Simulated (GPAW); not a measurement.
# Zn K-edge XANES of zinc-blende (ZnS)₁₋ₓ(ZnSe)ₓ at x = 0.75

What does the Zn K edge look like in zinc-blende (ZnS)₁₋ₓ(ZnSe)ₓ at x = 0.75?

Program: GPAW 26.7.0. Level of theory: X-ray absorption from dipole matrix elements to empty bands, plane-wave PAW PBE. Results are calculated unless marked as measured.

Most raw output is cut from this account.

## (1) The starting structure

The cell holds 16 atoms: 8 Zn, 6 Se and 2 S. Its edges and angles: a = 7.925 Å, b = 7.925 Å, c = 7.925 Å, α = 60.0°, β = 60.0°, γ = 60.0°. 16-atom zinc-blende cell, 6 of 8 S sites taken by Se at random, lattice constants typed for the ends and interpolated (Vegard).

## (2) Relaxation

The cell was built by hand, so its atoms are relaxed first: near-edge features follow bond lengths closely.

relax.py reads:

```python
import numpy as np
from ase import Atoms
from ase.parallel import parprint, paropen
from gpaw import GPAW, PW, FermiDirac, Mixer, MixerDif, setup_paths
from ase.optimize import BFGS

atoms = Atoms('ZnSeZnSeZnSeZnSZnSeZnSeZnSeZnS',
    cell=[[0, 5.6035, 5.6035],
     [5.6035, 0, 5.6035],
     [5.6035, 5.6035, 0]],
    scaled_positions=[[0.999095, 0.998324, 0.999834],
     [0.120452, 0.125806, 0.12446],
     [0.002337, 0.001388, 0.500992],
     [0.122546, 0.124145, 0.629624],
     [0.000628, 0.500838, 0.998399],
     [0.125732, 0.625812, 0.128267],
     [0.995237, 0.502159, 0.500003],
     [0.122867, 0.624122, 0.620893],
     [0.499143, 0.001919, 0.998654],
     [0.627389, 0.126041, 0.122801],
     [0.495574, 0.997515, 0.498476],
     [0.628878, 0.123559, 0.626684],
     [0.49916, 0.497107, 0.001353],
     [0.622887, 0.630057, 0.123298],
     [0.498676, 0.496281, 0.499189],
     [0.624876, 0.626378, 0.623617]],
    pbc=True)
atoms.calc = GPAW(legacy_gpaw=True, mode=PW(400, force_complex_dtype=True), xc='PBE', setups={},
    kpts={'size': (3, 3, 3), 'gamma': True}, occupations=FermiDirac(0.08),
    charge=0, mixer=Mixer(0.1, 5, 50), maxiter=150,
    convergence={'density': 0.0001, 'eigenstates': 1e-6}, txt='relax.txt')
steps = []
opt = BFGS(atoms, logfile='-')
opt.attach(lambda: steps.append([atoms.get_potential_energy(), float(np.linalg.norm(atoms.get_forces(), axis=1).max())]))
done = opt.run(fmax=0.05, steps=30)
out = dict(done=bool(done), steps=steps, frac=atoms.get_scaled_positions().tolist())
import json
with paropen('out.json', 'w') as f:
    json.dump(out, f)
```

Run with:

```sh
OMP_NUM_THREADS=1 mpirun -n 4 gpaw python relax.py
```

Run time: 6 min. Hardware: 4 MPI ranks of Arm Neoverse V1, shared host; peak memory 0.37 GiB.

In 5 steps the energy fell by 196 meV (energies extrapolated to zero smearing) and the largest force to 0.030 eV/Å. Atom 15 (Zn; the text counts from 1, the script from 0) is among those that moved most, by 0.09 Å.

## (3) The field without a hole

The ground state comes first: it tells whether the system has a gap, which decides how the excited electron is treated.

scf.py reads:

```python
import numpy as np
from ase import Atoms
from ase.parallel import parprint, paropen
from gpaw import GPAW, PW, FermiDirac, Mixer, MixerDif, setup_paths
from gpaw.test import gen
setup_paths.insert(0, '.')
gen('Zn', name='nch1s', xcname='PBE', corehole=(1, 0, 0), write_xml=True)
from gpaw.mpi import world
world.barrier()

atoms = Atoms('ZnSeZnSeZnSeZnSZnSeZnSeZnSeZnS',
    cell=[[0, 5.6035, 5.6035],
     [5.6035, 0, 5.6035],
     [5.6035, 5.6035, 0]],
    scaled_positions=[[0.9998259, 0.9981446, 0.0008577],
     [0.1221077, 0.1271927, 0.125485],
     [0.0045363, 0.9890986, 0.5041],
     [0.1239062, 0.1266676, 0.6248852],
     [0.0028144, 0.5057291, 0.9876115],
     [0.1250822, 0.6225123, 0.1269381],
     [0.9893246, 0.507885, 0.5076303],
     [0.1244491, 0.6247263, 0.6237006],
     [0.4983683, 0.001838, 0.9986315],
     [0.6238165, 0.1258642, 0.1254597],
     [0.5022684, 0.9884493, 0.5040194],
     [0.625824, 0.1245163, 0.6231139],
     [0.5037498, 0.5043001, 0.9890213],
     [0.6245471, 0.6257053, 0.1248421],
     [0.4922415, 0.5048666, 0.5057777],
     [0.6224752, 0.6240395, 0.6246416]],
    pbc=True)
atoms.calc = calc = GPAW(legacy_gpaw=True, mode=PW(400, force_complex_dtype=True), xc='PBE', setups={2: 'nch1s'},
    kpts={'size': (3, 3, 3), 'gamma': True}, occupations=FermiDirac(0.05),
    charge=0, mixer=Mixer(0.1, 5, 50), maxiter=150,
    convergence={'density': 0.0001, 'eigenstates': 1e-6}, txt='scf.txt')
energy = atoms.get_potential_energy() + calc.get_reference_energy()
ef = calc.get_fermi_level()
out = dict(energy=energy, fermi=ef, forces=atoms.get_forces().tolist())
parprint(f'all-electron energy {energy:.4f} eV, Fermi level {ef:.4f} eV')
ev = np.array([[calc.get_eigenvalues(k, s) for k in range(len(calc.get_ibz_k_points()))] for s in range(calc.get_number_of_spins())])
out['homo'], out['lumo'], out['counts'] = ev[ev < ef].max(), ev[ev > ef].min(), sorted(set((ev < ef).sum((0, 2)).tolist()))
out['filled'] = (ev[:, 0] < ef).sum(1).tolist()
import json
with paropen('out.json', 'w') as f:
    json.dump(out, f)
```

Run with:

```sh
OMP_NUM_THREADS=1 mpirun -n 4 gpaw python scf.py
```

Wall time 1.9 min (4 MPI ranks); peak memory 0.37 GiB; 7.5 min of CPU time.

The mesh shows a gap of 1.36 eV. The excited electron is kept all the same, so that all members of the series, with or without a gap, are treated alike.

## (4) Cell without a hole, the energy reference

The photon energy needs a difference of total energies, so the cell and mesh of the coming hole run are first run without a hole.

scf.py: that of step 3 with these lines changed.

```diff
@@ -32,3 +32,3 @@
 atoms.calc = calc = GPAW(legacy_gpaw=True, mode=PW(400, force_complex_dtype=True), xc='PBE', setups={2: 'nch1s'},
-    kpts={'size': (3, 3, 3), 'gamma': True}, occupations=FermiDirac(0.05),
+    kpts={'size': (3, 3, 3), 'gamma': True}, occupations=FermiDirac(0.02),
     charge=0, mixer=Mixer(0.1, 5, 50), maxiter=150,
```

Wall time 1.8 min (4 MPI ranks); peak memory 0.37 GiB; 7.3 min of CPU time.

Reference energy: -809276.923 eV with the cores included.

## (5) Spectrum with XCH, Zn atom 3

The holes are 7.9 Å apart. In GPAW the data set carries the hole's charge, so charge=0 means a charged cell and charge=-1 a neutral one. The excited electron is kept in the cell, where it fills the lowest empty states and screens the hole. After the field has converged, empty bands are computed with the density fixed and the dipole matrix elements are summed.

The absorber has 1 S at 2.36 Å and 3 Se at 2.45 Å (distorted tetrahedral).

xas.py reads:

```python
import numpy as np
from ase import Atoms
from ase.parallel import parprint, paropen
from gpaw import GPAW, PW, FermiDirac, Mixer, MixerDif, setup_paths
from gpaw.test import gen
setup_paths.insert(0, '.')
gen('Zn', name='fch1s', xcname='PBE', corehole=(1, 0, 1), write_xml=True)
from gpaw.mpi import world
world.barrier()

atoms = Atoms('ZnSeZnSeZnSeZnSZnSeZnSeZnSeZnS',
    cell=[[0, 5.6035, 5.6035],
     [5.6035, 0, 5.6035],
     [5.6035, 5.6035, 0]],
    scaled_positions=[[0.9998259, 0.9981446, 0.0008577],
     [0.1221077, 0.1271927, 0.125485],
     [0.0045363, 0.9890986, 0.5041],
     [0.1239062, 0.1266676, 0.6248852],
     [0.0028144, 0.5057291, 0.9876115],
     [0.1250822, 0.6225123, 0.1269381],
     [0.9893246, 0.507885, 0.5076303],
     [0.1244491, 0.6247263, 0.6237006],
     [0.4983683, 0.001838, 0.9986315],
     [0.6238165, 0.1258642, 0.1254597],
     [0.5022684, 0.9884493, 0.5040194],
     [0.625824, 0.1245163, 0.6231139],
     [0.5037498, 0.5043001, 0.9890213],
     [0.6245471, 0.6257053, 0.1248421],
     [0.4922415, 0.5048666, 0.5057777],
     [0.6224752, 0.6240395, 0.6246416]],
    pbc=True)
atoms.calc = calc = GPAW(legacy_gpaw=True, mode=PW(400, force_complex_dtype=True), xc='PBE', setups={2: 'fch1s'},
    kpts={'size': (3, 3, 3), 'gamma': True}, occupations=FermiDirac(0.04),
    charge=-1, mixer=Mixer(0.1, 5, 50), maxiter=150,
    convergence={'density': 0.0001, 'eigenstates': 1e-6}, txt='scf.txt')
energy = atoms.get_potential_energy() + calc.get_reference_energy()
ef = calc.get_fermi_level()
out = dict(energy=energy, fermi=ef, forces=atoms.get_forces().tolist())
parprint(f'all-electron energy {energy:.4f} eV, Fermi level {ef:.4f} eV')
ev = np.array([[calc.get_eigenvalues(k, s) for k in range(len(calc.get_ibz_k_points()))] for s in range(calc.get_number_of_spins())])
out['homo'], out['lumo'], out['counts'] = ev[ev < ef].max(), ev[ev > ef].min(), sorted(set((ev < ef).sum((0, 2)).tolist()))
out['filled'] = (ev[:, 0] < ef).sum(1).tolist()

from ase.units import Ha
from gpaw.xas import dipole_matrix_elements
nb = int(calc.get_number_of_electrons() / 2) + 180
top, nb = nb, nb + 8 + nb // 12
nscf = calc.fixed_density(kpts={'size': (4, 4, 4), 'gamma': True}, nbands=nb,
    convergence={'bands': top, 'eigenstates': 5e-3}, maxiter=60, txt='nscf.txt')
cell = atoms.cell.array
ops = [cell.T @ U.T @ np.linalg.inv(cell.T) for U in nscf.wfs.kd.symmetry.op_scc]
filled = [72]  # bands filled in the ground state, by spin
E = np.arange(-6, 30, 0.1)
fwhm = np.interp(E, [4, 25], [1.67, 3.5])
Y, X, zero, highest = 0, 0, 1e9, 1e9
for spin in range(nscf.get_number_of_spins()):
    wfs = nscf.wfs
    mine = wfs.bd.get_slice()  # this rank's bands
    A = dipole_matrix_elements(wfs.setups[2])
    eps = np.zeros((wfs.kd.nibzkpts, nb))
    d = np.zeros((3, A.shape[1], wfs.kd.nibzkpts, nb), complex)
    for kpt in wfs.kpt_u:
        if kpt.s == spin and 2 in kpt.P_ani:
            eps[kpt.k, mine] = kpt.eps_n * Ha
            d[:, :, kpt.k, mine] = (kpt.weight * wfs.nspins / 2) ** 0.5 * np.inner(A, kpt.P_ani[2])
    world.sum(eps)
    world.sum(d)
    T = np.einsum('amkn,bmkn->abkn', d, d.conj()).real
    T = sum(np.einsum('ai,ijkn,bj->abkn', R, T, R) for R in ops) / len(ops)
    empty = np.ones_like(eps, bool) & (np.arange(nb) >= filled[spin])
    zero, highest = min(zero, eps[empty].min()), min(highest, eps[:, top - 1].min())
    lines = [(eps, T, empty)] if spin == 0 else lines + [(eps, T, empty)]
for eps, T, empty in lines:
    f = np.einsum('aakn->akn', T).reshape(3, -1)
    x = eps.ravel() - zero
    w = np.interp(x, E, fwhm) / 2.35482
    g = np.exp(-0.5 * ((E[:, None] - x) / w) ** 2) / (w * (2 * np.pi) ** 0.5)
    Y = Y + (f * empty.ravel()) @ g.T
    X = X + (f * ~empty.ravel()) @ g.T
out.update(E=E.round(2).tolist(), xas=Y.tolist(), xes=X.tolist(), zero=zero, valid=highest - zero, nk=len(eps), nb=nb)
for i in range(0, len(E), 10):
    parprint(f'{E[i]:7.2f}', *(f'{v:10.3e}' for v in Y[:, i]))
import json
with paropen('out.json', 'w') as f:
    json.dump(out, f)
```

Run with:

```sh
OMP_NUM_THREADS=1 mpirun -n 4 gpaw python xas.py
```

Wall time 8.9 min (4 MPI ranks); peak memory 0.84 GiB; 35 min of CPU time.

The Zn K spectrum, Zn atom 3, excited-electron core hole (neutral cell) (energy from the bottom of the conduction band, which holds the excited electron; intensity scaled to a mean of 1 over the first 20 eV):

```
E (eV)  intensity
  -2.0       0.00
  -1.0       0.00
   0.0       0.02
   1.0       0.18
   2.0       0.64
   3.0       1.11
   4.0       1.58
   5.0       2.05
   6.0       1.48
   7.0       0.93
   8.0       0.95
   9.0       1.01
  10.0       0.90
  11.0       0.95
  12.0       1.12
  13.0       1.14
  14.0       1.06
  15.0       0.96
  16.0       0.86
  17.0       0.83
  18.0       0.87
  19.0       0.85
  20.0       0.77
  21.0       0.76
  22.0       0.82
  23.0       0.85
  24.0       0.85
  25.0       0.86
  26.0       0.90
  27.0       0.93
  28.0       0.93
```

Main maxima below 28 eV (height): 5.0 eV (2.05), 8.8 eV (1.02) and 12.6 eV (1.15). A K edge sees empty p states on the absorber.

The total-energy difference is 9692.58 eV. One term is added: -30.96 eV, since the hole is spin-paired here and a spin-polarised one costs that much less in the free atom (computed apart). The photon energy is then 9661.62 eV. The tabulated edge of the element is 9659 eV. The functional leaves an error of a few eV in such absolute values.

## (6) Reference energy of the cell

The absorbing element, whose data set is made anew, changes for the next run, so it gets a reference energy of its own.

scf.py: that of step 4 with these lines changed.

```diff
@@ -6,3 +6,3 @@
 setup_paths.insert(0, '.')
-gen('Zn', name='nch1s', xcname='PBE', corehole=(1, 0, 0), write_xml=True)
+gen('S', name='nch1s', xcname='PBE', corehole=(1, 0, 0), write_xml=True)
 from gpaw.mpi import world
@@ -31,3 +31,3 @@
     pbc=True)
-atoms.calc = calc = GPAW(legacy_gpaw=True, mode=PW(400, force_complex_dtype=True), xc='PBE', setups={2: 'nch1s'},
+atoms.calc = calc = GPAW(legacy_gpaw=True, mode=PW(400, force_complex_dtype=True), xc='PBE', setups={15: 'nch1s'},
     kpts={'size': (3, 3, 3), 'gamma': True}, occupations=FermiDirac(0.02),
```

Run with:

```sh
OMP_NUM_THREADS=1 mpirun -n 4 gpaw python scf.py
```

It took 1.7 min on 4 MPI ranks; peak memory 0.37 GiB.

Reference energy: -809276.923 eV with the cores included.

## (7) Spectrum with XCH, S atom 16

The holes are 7.9 Å apart. The excited electron is kept in the cell, where it fills the lowest empty states and screens the hole. After the field has converged, empty bands are computed with the density fixed and the dipole matrix elements are summed.

The absorber has 2 Zn at 2.36 Å, 1 Zn at 2.37 Å and 1 Zn at 2.38 Å (tetrahedral).

xas.py: that of step 5 with these lines changed.

```diff
@@ -6,3 +6,3 @@
 setup_paths.insert(0, '.')
-gen('Zn', name='fch1s', xcname='PBE', corehole=(1, 0, 1), write_xml=True)
+gen('S', name='fch1s', xcname='PBE', corehole=(1, 0, 1), write_xml=True)
 from gpaw.mpi import world
@@ -31,3 +31,3 @@
     pbc=True)
-atoms.calc = calc = GPAW(legacy_gpaw=True, mode=PW(400, force_complex_dtype=True), xc='PBE', setups={2: 'fch1s'},
+atoms.calc = calc = GPAW(legacy_gpaw=True, mode=PW(400, force_complex_dtype=True), xc='PBE', setups={15: 'fch1s'},
     kpts={'size': (3, 3, 3), 'gamma': True}, occupations=FermiDirac(0.04),
@@ -53,3 +53,3 @@
 E = np.arange(-6, 30, 0.1)
-fwhm = np.interp(E, [4, 25], [1.67, 3.5])
+fwhm = np.interp(E, [4, 25], [0.9, 3.5])
 Y, X, zero, highest = 0, 0, 1e9, 1e9
@@ -58,3 +58,3 @@
     mine = wfs.bd.get_slice()  # this rank's bands
-    A = dipole_matrix_elements(wfs.setups[2])
+    A = dipole_matrix_elements(wfs.setups[15])
     eps = np.zeros((wfs.kd.nibzkpts, nb))
@@ -62,5 +62,5 @@
     for kpt in wfs.kpt_u:
-        if kpt.s == spin and 2 in kpt.P_ani:
+        if kpt.s == spin and 15 in kpt.P_ani:
             eps[kpt.k, mine] = kpt.eps_n * Ha
-            d[:, :, kpt.k, mine] = (kpt.weight * wfs.nspins / 2) ** 0.5 * np.inner(A, kpt.P_ani[2])
+            d[:, :, kpt.k, mine] = (kpt.weight * wfs.nspins / 2) ** 0.5 * np.inner(A, kpt.P_ani[15])
     world.sum(eps)
```

Run with:

```sh
OMP_NUM_THREADS=1 mpirun -n 4 gpaw python xas.py
```

It took 8.8 min on 4 MPI ranks; peak memory 0.84 GiB; 35 min of CPU time.

The S K spectrum, S atom 16, excited-electron core hole (neutral cell) (energy from the bottom of the conduction band, which holds the excited electron; intensity scaled to a mean of 1 over the first 20 eV):

```
E (eV)  isotropic  ε ∥ x  ε ∥ y
  -2.0       0.00   0.00   0.00
  -1.5       0.00   0.00   0.00
  -1.0       0.00   0.00   0.00
  -0.5       0.00   0.00   0.00
   0.0       0.01   0.01   0.01
   0.5       0.11   0.11   0.11
   1.0       0.41   0.40   0.41
   1.5       1.01   0.98   1.02
   2.0       1.51   1.44   1.54
   2.5       1.75   1.64   1.80
   3.0       1.88   1.79   1.93
   3.5       1.51   1.48   1.54
   4.0       1.56   1.53   1.58
   4.5       1.53   1.48   1.56
   5.0       1.10   1.09   1.10
   5.5       1.22   1.20   1.22
   6.0       1.53   1.44   1.58
   6.5       1.72   1.69   1.73
   7.0       1.59   1.74   1.52
   7.5       1.20   1.33   1.13
   8.0       0.91   0.93   0.90
   8.5       0.89   0.88   0.90
   9.0       0.94   0.94   0.94
   9.5       0.84   0.85   0.83
  10.0       0.63   0.64   0.63
  10.5       0.49   0.50   0.49
  11.0       0.48   0.47   0.49
  11.5       0.56   0.54   0.57
  12.0       0.67   0.64   0.68
  12.5       0.79   0.75   0.81
  13.0       0.91   0.87   0.93
  13.5       1.01   0.98   1.02
  14.0       1.05   1.03   1.06
  14.5       1.03   1.01   1.04
  15.0       0.96   0.94   0.97
  15.5       0.90   0.87   0.91
  16.0       0.87   0.83   0.88
  16.5       0.86   0.84   0.87
  17.0       0.85   0.85   0.85
  17.5       0.85   0.86   0.84
  18.0       0.84   0.86   0.83
  18.5       0.84   0.87   0.82
  19.0       0.84   0.88   0.82
  19.5       0.85   0.89   0.82
  20.0       0.86   0.90   0.84
  20.5       0.87   0.91   0.85
  21.0       0.88   0.92   0.87
  21.5       0.88   0.91   0.87
  22.0       0.87   0.89   0.86
  22.5       0.84   0.86   0.83
  23.0       0.82   0.83   0.81
  23.5       0.81   0.81   0.80
  24.0       0.81   0.82   0.81
  24.5       0.85   0.85   0.85
  25.0       0.90   0.90   0.90
  25.5       0.96   0.95   0.97
  26.0       1.02   1.00   1.02
  26.5       1.05   1.03   1.06
  27.0       1.05   1.04   1.06
  27.5       1.03   1.01   1.04
  28.0       0.97   0.95   0.98
  28.5       0.91   0.89   0.92
```

Main maxima below 24 eV (height): 3.0 eV (1.88), 4.2 eV (1.65), 6.6 eV (1.72), 9.0 eV (0.94), 14.1 eV (1.05) and 21.2 eV (0.89). 

The total-energy difference is 2484.33 eV. One term is added: -16.94 eV, since the hole is spin-paired here and a spin-polarised one costs that much less in the free atom (computed apart). The photon energy is then 2467.39 eV. The functional leaves an error of a few eV in such absolute values.

## (8) Results

| Item | Value |
| --- | --- |
| absorber and edge | Zn K, atom 3 of the ground-state input (counted from 1) |
| surroundings | 1 S at 2.36 Å and 3 Se at 2.45 Å (distorted tetrahedral) |
| highest intensity below 24 eV | 5.0 eV above the zero, height 2.05 |
| photon energy of the zero, with the added terms | 9661.6 eV (raw 9692.6 eV; uncertain by a few eV) |

In words: The Zn K edge of atom 3, with 1 S at 2.36 Å and 3 Se at 2.45 Å (distorted tetrahedral), has its highest intensity of the first 24 eV at 5.0 eV above the zero, near 9667 eV in photon energy (uncertain by a few eV), 2.1 times the mean level of the first 20 eV (Gaussian full width 1.67 eV up to 4 eV, rising linearly to 3.5 eV at 25 eV). The script folds with a Gaussian, whereas the core hole's own line is a Lorentzian, so the onset is too steep and the first peak too high.

[Logs are printed without paths, hosts, clocks, repeated set-up lines and the standing remarks that a program may print on its own settings, such as how far it seeks lower states.]

[Hosts, paths, dates, database ids (printed as entryN), source tags and the programs' standing remarks are cut or masked in the printed files.]

[Lists of maxima count a maximum above −3 eV only where it reaches 4 % of the highest in the window and stands out from its surroundings by 2 % of it (1.5 % where it reaches 55 %); shoulders and weaker maxima are passed over, and of the rest the first, up to two pre-edge ones and the few strongest are named.]
